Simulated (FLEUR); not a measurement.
**1 ML Co on Ta(110), 1 substrate layers: from one collinear state to anisotropy, exchange couplings, spiral energies and Dzyaloshinskii–Moriya interaction**

One state of 1 ML Co on Ta(110), 1 substrate layers is converged without symmetry. Force theorems then give its anisotropy, exchange couplings, spiral energies and Dzyaloshinskii–Moriya interaction.

Method: LDA (VWN); all-electron FLAPW film, Dirac cores, scalar-relativistic bands, in FLEUR MaX-R8.1.

### 1. Starting point

The cell holds 2 atoms: 1 Ta and 1 Co. Its edges and angles: a = 2.860 Å, b = 2.860 Å, c = 16.111 Å, α = 90.0°, β = 90.0°, γ = 109.5°. Pseudomorphic film on a typed substrate lattice, hard-sphere layer spacings, unrelaxed. Vacuum lies along c.

Coordinates:

```xyz
2
Lattice="1.6513 -2.3353 0.0000 1.6513 2.3353 0.0000 0.0000 0.0000 16.1109" Properties=species:S:1:pos:R:3
Ta    0.0000    0.0000    7.0000
Co    1.6513    0.0000    9.1109
```

The settings of this session are cheaper than careful work needs (see the inputs), so it shows what such settings give, not the properties of the crystal.

### 2. The magnetic state

The force theorems are single passes in this state's potential, so it has to be converged first.

No symmetry is used, so that later steps may turn the spins freely; k and −k are joined. FLEUR takes the sheet as a true film: the images along c are dropped, heights are typed in bohr, and the vacuum on both sides is semi-infinite. inpgen writes inp.xml from crystal.txt; cutoffs, mixing, functional, smearing and local orbitals are then set in the file. The k list scf (kpts.xml, not shown) is a Γ-centred 6×6×1 mesh; where the ranks do not divide the number of points, some are split in two of half the weight.

File inp.xml:

```
<?xml version="1.0" encoding="UTF-8" standalone="no"?>
<fleurInput fleurInputVersion="0.39">
   <comment>
      TaCo
   </comment>
   <calculationSetup>
      <cutoffs Kmax="3.6" Gmax="10.8" GmaxXC="10.8" numbands="0"/>
      <scfLoop itmax="120" minDistance="0.00002" maxIterBroyd="15" imix="Anderson" alpha="0.03" precondParam="0.0" spinf="2.0" sdNocoIR="T"/>
      <coreElectrons ctail="F" frcor="F" kcrel="0" coretail_lmax="0"/>
      <xcFunctional name="vwn" relativisticCorrections="F"/>
      <magnetism jspins="2" l_noco="F" l_ss="F">
         <qss>0.0 0.0 0.0</qss>
         <mtNocoParams l_mperp="F" l_mtNocoPot="F" l_relaxSQA="F" mag_mixing_scheme="0" mix_RelaxWeightOffD="1.0" l_constrained="F" mix_constr="1.0"/>
         <sourceFreeMag l_sourceFree="F" l_scaleMag="F" mag_scale="1.0"/>
      </magnetism>
      <soc l_soc="F" theta="0.0" phi="0.0" spav="F"/>
      <expertModes spex="0" secvar="F"/>
      <geometryOptimization l_f="F" forcealpha="1.0" forcemix="BFGS" epsdisp="0.00001" epsforce="0.00001"/>
      <ldaU l_linMix="F" mixParam="0.05" spinf="1.0"/>
   </calculationSetup>
   <cell>
      <bzIntegration valenceElectrons="44.0" mode="hist" fermiSmearingEnergy="0.00183747">
         <kPointListSelection listName="scf"/>
         <xi:include xmlns:xi="http://www.w3.org/2001/XInclude" href="kpts.xml"> </xi:include>
      </bzIntegration>
      <xi:include xmlns:xi="http://www.w3.org/2001/XInclude" href="sym.xml"> </xi:include>
      <filmLattice scale="1.0" dVac="9.61" dTilda="12.11">
         <bravaisMatrixFilm>
            <row-1>    3.1204669550294879    -4.4130074989117691</row-1>
            <row-2>    3.1204669550294879     4.4130074989117691</row-2>
         </bravaisMatrixFilm>
         <vacuumEnergyParameters vacuum="1" spinUp="-.25" spinDown="-.25"/>
         <vacuumEnergyParameters vacuum="2" spinUp="-.25" spinDown="-.25"/>
      </filmLattice>
   </cell>
   <atomSpecies>
      <species name="Tantalum (Ta)" element="Ta" atomicNumber="73">
         <mtSphere radius="2.41" gridPoints="797" logIncrement="0.017"/>
         <atomicCutoffs lmax="10" lnonsphr="8"/>
         <electronConfig flipSpins="F">
            <coreConfig>(1s1/2) (2s1/2) (2p1/2) (2p3/2) (3s1/2) (3p1/2) (3p3/2) (4s1/2) (3d3/2) (3d5/2) (4p1/2) (4p3/2) (4d3/2) (4d5/2)</coreConfig>
            <valenceConfig>(5s1/2) (5p1/2) (5p3/2) (6s1/2) (4f5/2) (4f7/2) (5d3/2) (5d5/2)</valenceConfig>
            <stateOccupation state="(5d3/2)" spinUp="0.600000" spinDown="0.600000"/>
            <stateOccupation state="(5d5/2)" spinUp="0.900000" spinDown="0.900000"/>
         </electronConfig>
         <energyParameters s="6" p="6" d="5" f="5"/>
         <lo type="SCLO" l="0" n="5" eDeriv="0"/>
         <lo type="SCLO" l="1" n="5" eDeriv="0"/>
         <lo type="SCLO" l="3" n="4" eDeriv="0"/>
      </species>
      <species name="Cobalt (Co2.000" element="Co" atomicNumber="27">
         <mtSphere radius="2.41" gridPoints="797" logIncrement="0.015"/>
         <atomicCutoffs lmax="10" lnonsphr="8"/>
         <electronConfig flipSpins="F">
            <coreConfig>(1s1/2) (2s1/2) (2p1/2) (2p3/2)</coreConfig>
            <valenceConfig>(3s1/2) (3p1/2) (3p3/2) (4s1/2) (3d3/2) (3d5/2)</valenceConfig>
            <stateOccupation state="(3d3/2)" spinUp="1.5" spinDown="1.3"/>
            <stateOccupation state="(3d5/2)" spinUp="3.0" spinDown="1.2"/>
         </electronConfig>
         <energyParameters s="4" p="4" d="3" f="4"/>
         <lo type="SCLO" l="0" n="3" eDeriv="0"/>
         <lo type="SCLO" l="1" n="3" eDeriv="0"/>
      </species>
   </atomSpecies>
   <atomGroups>
      <atomGroup species="Tantalum (Ta)">
         <filmPos label="                   1">.0000000000 .0000000000 -1.9945265588</filmPos>
         <force calculate="T" relaxXYZ="TTT"/>
         <nocoParams  alpha="0.0" beta="0.0"/>
      </atomGroup>
      <atomGroup species="Cobalt (Co2.000">
         <filmPos label="                   2">1.000/2.000 1.000/2.000 1.9945265588</filmPos>
         <force calculate="T" relaxXYZ="TTT"/>
         <nocoParams  alpha="0.0" beta="0.0"/>
      </atomGroup>
   </atomGroups>
   <output dos="F" band="F" slice="F">
      <bandDOS minEnergy="-.5*Htr" maxEnergy="0.5*Htr" sigma="0.015" storeEVData="T"/>
      <plotting iplot="0" polar="F">
         <plot TwoD="T" vec1="  1.0  0.0  0.0" vec2="  0.0  1.0  0.0" vec3="  0.0  0.0  1.0" zero="  0.0  0.0 -0.5" file="plot"/>
      </plotting>
      <moessbauerParams electricFieldGradient="F" isomerShift="F" coreHyperfine="F" valenceHyperfine="F"/>
   </output>
</fleurInput>
```

File crystal.txt:

```
TaCo
&input film=T cartesian=F /
1.65128000000  -2.33526300000  0.00000000000
1.65128000000  2.33526300000  0.00000000000
0.00000000000  0.00000000000  1.00000000000
1.8897261246
1.0 1.0 1.0

2
73 0.00000000000  0.00000000000  -1.99452655875
27 0.50000000000  0.50000000000  1.99452655875 : 2.000

&kpt div1=6 div2=6 div3=1 gamma=T /
```

Launch:

```sh
> OMP_NUM_THREADS=1 inpgen -f crystal.txt -nosym -noco > inpgen.log  # inp.xml is then edited as shown
> OMP_NUM_THREADS=1 mpirun -n 4 fleur_MPI > fleur.log
```

Log:

```text
Welcome to FLEUR        (www.flapw.de)
      MaX-Release 8.1          (www.max-centre.eu)

 ========== k-point set info ==========
 Selected k-point list: scf
 k-point list type: mesh
 0 x 0 x 0
 Number of k points: 20

 ------------Calculation Setup---------------------------
 Number of MPI-tasks      :            4
 Number of PE/node        :            4
 Number of OMP-threads    :            1
 k-points in parallel     :            4
 pe's per k-point         :            1
 No of k-point loops      :            5
 Eigenvalue solver        :       lapack
 Number of basis functions:          316
 Approximate size of matrices (H+S) per k-point:         0.003 GB
 --------------------------------------------------------
 Iteration:     1   Distance:      14.10861864 me/bohr^3
 Iteration:     2   Distance:      13.48327694 me/bohr^3
 Iteration:     3   Distance:       8.60600152 me/bohr^3
 Iteration:     4   Distance:       7.47752118 me/bohr^3
 Iteration:     5   Distance:       6.81116250 me/bohr^3
 Iteration:     6   Distance:       3.16721180 me/bohr^3
 Iteration:     7   Distance:       2.65842827 me/bohr^3
 Iteration:     8   Distance:       1.42086176 me/bohr^3
 Iteration:     9   Distance:       1.34521411 me/bohr^3
 Iteration:    10   Distance:       0.69431023 me/bohr^3
[... 18 iterations left out ...]
 Iteration:    29   Distance:       0.00121288 me/bohr^3
 Iteration:    30   Distance:       0.00051284 me/bohr^3
 Iteration:    31   Distance:       0.00099190 me/bohr^3
 Iteration:    32   Distance:       0.00084935 me/bohr^3
 Iteration:    33   Distance:       0.00069247 me/bohr^3
 Iteration:    34   Distance:       0.00036238 me/bohr^3
 Iteration:    35   Distance:       0.00020807 me/bohr^3
 Iteration:    36   Distance:       0.00017221 me/bohr^3
 Iteration:    37   Distance:       0.00007049 me/bohr^3
 Iteration:    38   Distance:       0.00001647 me/bohr^3

 ********************************************************************
 Run finished successfully
 Stop message:
   all done
 ********************************************************************

--- out.xml (last complete iteration) ---
<iteration numberForCurrentRun="   38" overallNumber="   38">
         [... left out ...]
         <bandgap value="0.0000000000" units="eV"/>
         <sumValenceSingleParticleEnergies value="-50.3940709905" units="Htr"/>
         <FermiEnergy value="-0.1618406458" units="Htr"/>
         <valenceDensity>
            <mtCharges spin="1">
               <mtCharge atomType="1" total="12.2396325" s="1.1539113" p="3.0097050" d="1.0766626" f="6.9972541"/>
               <mtCharge atomType="2" total="8.8046892" s="1.2207161" p="3.1177047" d="4.4597267" f="0.0051104"/>
            </mtCharges>
            <mtCharges spin="2">
               <mtCharge atomType="1" total="12.1891381" s="1.1563629" p="3.0090590" d="1.0248757" f="6.9971152"/>
               <mtCharge atomType="2" total="7.1462313" s="1.2098805" p="3.1238439" d="2.8056345" f="0.0054729"/>
            </mtCharges>
            <spinDependentCharge spin="1" total="22.8689784" interstitial="1.6682211" mtSpheres="21.0443217" vacuum1="0.0392199" vacuum2="0.1172157"/>
            <spinDependentCharge spin="2" total="21.1310218" interstitial="1.6629240" mtSpheres="19.3353694" vacuum1="0.0408882" vacuum2="0.0918402"/>
            <totalCharge value="44.0000002049"/>
         </valenceDensity>
         [... left out ...]
         <allElectronCharges>
            <spinDependentCharge spin="1" total="50.8689784" interstitial="1.6682230" mtSpheres="49.0443198" vacuum1="0.0392199" vacuum2="0.1172157"/>
            <spinDependentCharge spin="2" total="49.1310218" interstitial="1.6629259" mtSpheres="47.3353675" vacuum1="0.0408882" vacuum2="0.0918402"/>
            <totalCharge value="100.0000002052"/>
         </allElectronCharges>
         <magneticMomentsInMTSpheres units="muBohr">
            <globalMagMoment atomType="1" vec="0.00000   0.00000   0.05049"/>
            <localMagMoment atomType="1" vec="0.00000   0.00000   0.05049"/>
            <globalMagMoment atomType="2" vec="0.00000   0.00000   1.65846"/>
            <localMagMoment atomType="2" vec="0.00000   0.00000   1.65846"/>
         </magneticMomentsInMTSpheres>
         <moessbauerParams unitsHFF="kG" unitsIS="e/bohr^3" unitsEFG="Htr/bohr^2">
         </moessbauerParams>
         <totalEnergy value="   -17007.9666351654" units="Htr">
            <sumOfEigenvalues value="   -10406.9914077766">
               <coreElectrons value="-10356.5973367861"/>
               <valenceElectrons value="-50.3940709905"/>
            </sumOfEigenvalues>
            <densityCoulombPotentialIntegral value="-28861.2271555260"/>
            <densityEffectivePotentialIntegral value="-29346.1591828135"/>
            <chargeDenXCDenIntegral value="-365.5011369654"/>
            <FockExchangeEnergyValence value="0.0000000000"/>
            <FockExchangeEnergyCore value="0.0000000000"/>
            <atomTypeDependentContributions atomType="1">
               <electronNucleiInteractionDifferentMTs value="19452.3622666238"/>
               <MadelungTerm value="-28.5511184685"/>
            </atomTypeDependentContributions>
            <atomTypeDependentContributions atomType="2">
               <electronNucleiInteractionDifferentMTs value="1665.8971921961"/>
               <MadelungTerm value="-4.2091181856"/>
            </atomTypeDependentContributions>
            <tkbTimesEntropy value="0.0012503610"/>
            <freeEnergy value="-17007.9678855264"/>
            <extrapolationTo0K value="-17007.9672603459"/>
         </totalEnergy>
         <densityConvergence units="me/bohr^3">
            <chargeDensity spin="1" distance="0.0000071585"/>
            <chargeDensity spin="2" distance="0.0000131013"/>
            <overallChargeDensity distance="0.0000132108"/>
            <spinDensity distance="0.0000164698"/>
         </densityConvergence>
      </iteration>
```

Run time: 68 s. Hardware: 4 MPI ranks of Arm Neoverse V1, shared host; peak memory 0.81 GiB; 4.5 min of CPU time.

Numbers from this step:

| Quantity | Value |
| --- | --- |
| free energy | -462810.3834 eV |
| program's band gap on this mesh (in a metal only a level spacing) | 0 eV |
| magnetization | 1.738 μB |
| final state | ferromagnetic |
| largest moment | 1.658 μB |

After 38 cycles the largest moment stands at 1.66 μB.

### 3. Anisotropy by the force theorem

Anisotropy is a small difference, so it is taken from sums over occupied states at a frozen potential, where most errors cancel.

One pass with spin–orbit coupling for each direction, from the saved density. The k list mae (kpts.xml, not shown) is a Γ-centred 24×24×1 mesh.

inp.xml, as its differences from that of step 2:

```diff
@@ -6,4 +6,4 @@
    <calculationSetup>
-      <cutoffs Kmax="3.6" Gmax="10.8" GmaxXC="10.8" numbands="0"/>
-      <scfLoop itmax="120" minDistance="0.00002" maxIterBroyd="15" imix="Anderson" alpha="0.03" precondParam="0.0" spinf="2.0" sdNocoIR="T"/>
+      <cutoffs Kmax="3.6" Gmax="10.8" GmaxXC="10.8" numbands="92"/>
+      <scfLoop itmax="1" minDistance="0.00002" maxIterBroyd="15" imix="Anderson" alpha="0.03" precondParam="0.0" spinf="2.0" sdNocoIR="T"/>
       <coreElectrons ctail="F" frcor="F" kcrel="0" coretail_lmax="0"/>
@@ -15,3 +15,3 @@
       </magnetism>
-      <soc l_soc="F" theta="0.0" phi="0.0" spav="F"/>
+      <soc l_soc="T" theta="0.0" phi="0.0" spav="F"/>
       <expertModes spex="0" secvar="F"/>
@@ -22,3 +22,3 @@
       <bzIntegration valenceElectrons="44.0" mode="hist" fermiSmearingEnergy="0.00183747">
-         <kPointListSelection listName="scf"/>
+         <kPointListSelection listName="mae"/>
          <xi:include xmlns:xi="http://www.w3.org/2001/XInclude" href="kpts.xml"> </xi:include>
@@ -83,2 +83,5 @@
    </output>
+   <forceTheorem>
+      <MAE theta="0.0 1.5707963 1.5707963 0.5235988 1.0471976" phi="0.0 0.0 1.5707963 0.0 0.0"/>
+   </forceTheorem>
 </fleurInput>
```

Launch:

```sh
> OMP_NUM_THREADS=1 mpirun -n 4 fleur_MPI -warn_only > fleur.log
```

Log:

```text
[banner, memory and clock lines left out]
Welcome to FLEUR        (www.flapw.de)
      MaX-Release 8.1          (www.max-centre.eu)

 ========== k-point set info ==========
 Selected k-point list: mae
 k-point list type: mesh
 0 x 0 x 0
 Number of k points: 576

 [... set-up left out ...]
 ********************************************************************
 Run finished successfully
 Stop message:
   Forcetheorem MAE
 ********************************************************************

--- out.xml (force theorem) ---
<Forcetheorem_MAE Angles="5" units="Htr">
            <Angle theta="0.0000000" phi="0.0000000" ev-sum="-50.423092558"/>
            <Angle theta="1.5707963" phi="0.0000000" ev-sum="-50.423068245"/>
            <Angle theta="1.5707963" phi="1.5707963" ev-sum="-50.423095551"/>
            <Angle theta="0.5235988" phi="0.0000000" ev-sum="-50.423086621"/>
            <Angle theta="1.0471976" phi="0.0000000" ev-sum="-50.423074500"/>
         </Forcetheorem_MAE>
```

Run time: 2.6 min. Hardware: 4 MPI ranks; peak memory 1.4 GiB.

Anisotropy energies, by row:

```
                      axis      x  y      z  band energy less the first axis' (meV a cell)
                         z      0  0      1                                              0
                         x      1  0      0                                         0.6616
                         y      0  1      0                                       -0.08144
30 degrees from z toward x    0.5  0  0.866                                         0.1616
60 degrees from z toward x  0.866  0    0.5                                         0.4914
```

Shape anisotropy is not in these numbers.

### 4. Cone spirals

A narrow cone is a small rotation, for which the force theorem holds; spirals of any q fit in this cell.

All spins tilt by 10° and precess with wavevector q. The points are the irreducible ones of a 6×6×1 mesh. The k list spirals (kpts.xml, not shown) is a Γ-centred 24×24×1 mesh.

inp.xml, as its differences from that of step 3:

```diff
@@ -6,3 +6,3 @@
    <calculationSetup>
-      <cutoffs Kmax="3.6" Gmax="10.8" GmaxXC="10.8" numbands="92"/>
+      <cutoffs Kmax="3.6" Gmax="10.8" GmaxXC="10.8" numbands="0"/>
       <scfLoop itmax="1" minDistance="0.00002" maxIterBroyd="15" imix="Anderson" alpha="0.03" precondParam="0.0" spinf="2.0" sdNocoIR="T"/>
@@ -10,3 +10,3 @@
       <xcFunctional name="vwn" relativisticCorrections="F"/>
-      <magnetism jspins="2" l_noco="F" l_ss="F">
+      <magnetism jspins="2" l_noco="T" l_ss="T">
          <qss>0.0 0.0 0.0</qss>
@@ -15,3 +15,3 @@
       </magnetism>
-      <soc l_soc="T" theta="0.0" phi="0.0" spav="F"/>
+      <soc l_soc="F" theta="0.0" phi="0.0" spav="F"/>
       <expertModes spex="0" secvar="F"/>
@@ -22,3 +22,3 @@
       <bzIntegration valenceElectrons="44.0" mode="hist" fermiSmearingEnergy="0.00183747">
-         <kPointListSelection listName="mae"/>
+         <kPointListSelection listName="spirals"/>
          <xi:include xmlns:xi="http://www.w3.org/2001/XInclude" href="kpts.xml"> </xi:include>
@@ -68,3 +68,3 @@
          <force calculate="T" relaxXYZ="TTT"/>
-         <nocoParams  alpha="0.0" beta="0.0"/>
+         <nocoParams  alpha="0.0" beta="0.1745329"/>
       </atomGroup>
@@ -73,3 +73,3 @@
          <force calculate="T" relaxXYZ="TTT"/>
-         <nocoParams  alpha="0.0" beta="0.0"/>
+         <nocoParams  alpha="0.0" beta="0.1745329"/>
       </atomGroup>
@@ -84,3 +84,17 @@
    <forceTheorem>
-      <MAE theta="0.0 1.5707963 1.5707963 0.5235988 1.0471976" phi="0.0 0.0 1.5707963 0.0 0.0"/>
+      <spinSpiralDispersion>
+         <q>0.00000000 0.00000000 0.00000000</q>
+         <q>0.00000000 0.16666667 0.00000000</q>
+         <q>0.00000000 0.33333333 0.00000000</q>
+         <q>0.00000000 0.50000000 0.00000000</q>
+         <q>0.16666667 0.16666667 0.00000000</q>
+         <q>0.16666667 0.33333333 0.00000000</q>
+         <q>0.16666667 0.50000000 0.00000000</q>
+         <q>0.16666667 -0.33333333 0.00000000</q>
+         <q>0.16666667 -0.16666667 0.00000000</q>
+         <q>0.33333333 0.33333333 0.00000000</q>
+         <q>0.33333333 0.50000000 0.00000000</q>
+         <q>0.33333333 -0.33333333 0.00000000</q>
+         <q>0.50000000 0.50000000 0.00000000</q>
+      </spinSpiralDispersion>
    </forceTheorem>
```

Log:

```text
[banner, memory and clock lines left out]
Welcome to FLEUR        (www.flapw.de)
      MaX-Release 8.1          (www.max-centre.eu)
 qss = 0 ; not a spin-spiral!

 ========== k-point set info ==========
 Selected k-point list: spirals
 k-point list type: mesh
 0 x 0 x 0
 Number of k points: 576

 [... set-up left out ...]
 ********************************************************************
 Run finished successfully
 Stop message:
   Forcetheorem:SpinSpiralDispersion
 ********************************************************************

--- out.xml (force theorem) ---
<Forcetheorem_SSDISP qvectors="13" units="Htr">
            <Entry q="1" ev-sum="-50.3938498"/>
            <Entry q="2" ev-sum="-50.3938206"/>
            <Entry q="3" ev-sum="-50.3937897"/>
            <Entry q="4" ev-sum="-50.3937643"/>
            <Entry q="5" ev-sum="-50.3938302"/>
            <Entry q="6" ev-sum="-50.3937907"/>
            <Entry q="7" ev-sum="-50.3937618"/>
            <Entry q="8" ev-sum="-50.3937682"/>
            <Entry q="9" ev-sum="-50.3937997"/>
            <Entry q="10" ev-sum="-50.3937546"/>
            <Entry q="11" ev-sum="-50.3937263"/>
            <Entry q="12" ev-sum="-50.3937290"/>
            <Entry q="13" ev-sum="-50.3936974"/>
         </Forcetheorem_SSDISP>
```

Wall time 11 min (4 MPI ranks); peak memory 1.3 GiB.

Spiral energies, by row:

```
    q1       q2  q3  band energy less that at q = 0 (meV a cell)
     0        0   0                                            0
     0   0.1667   0                                       0.7946
     0   0.3333   0                                        1.635
     0      0.5   0                                        2.327
0.1667   0.1667   0                                       0.5333
0.1667   0.3333   0                                        1.608
0.1667      0.5   0                                        2.395
0.1667  -0.3333   0                                         2.22
0.1667  -0.1667   0                                        1.363
0.3333   0.3333   0                                        2.591
0.3333      0.5   0                                        3.361
0.3333  -0.3333   0                                        3.287
   0.5      0.5   0                                        4.147
```

(Part 1 of 3 ends here.)

[Logs and program files are shortened in this print: banners, set-up blocks, solver, clock and traceback lines can be left out without a mark of their own.]

[Logs are printed without paths, hosts, clocks, repeated set-up lines and the standing remarks that a program may print on its own settings, such as how far it seeks lower states.]

[Hosts, paths, dates, database ids (printed as entryN), source tags and the programs' standing remarks are cut or masked in the printed files.]

[Where a cell is said to come from a database of computed structures, the database is the Materials Project.]
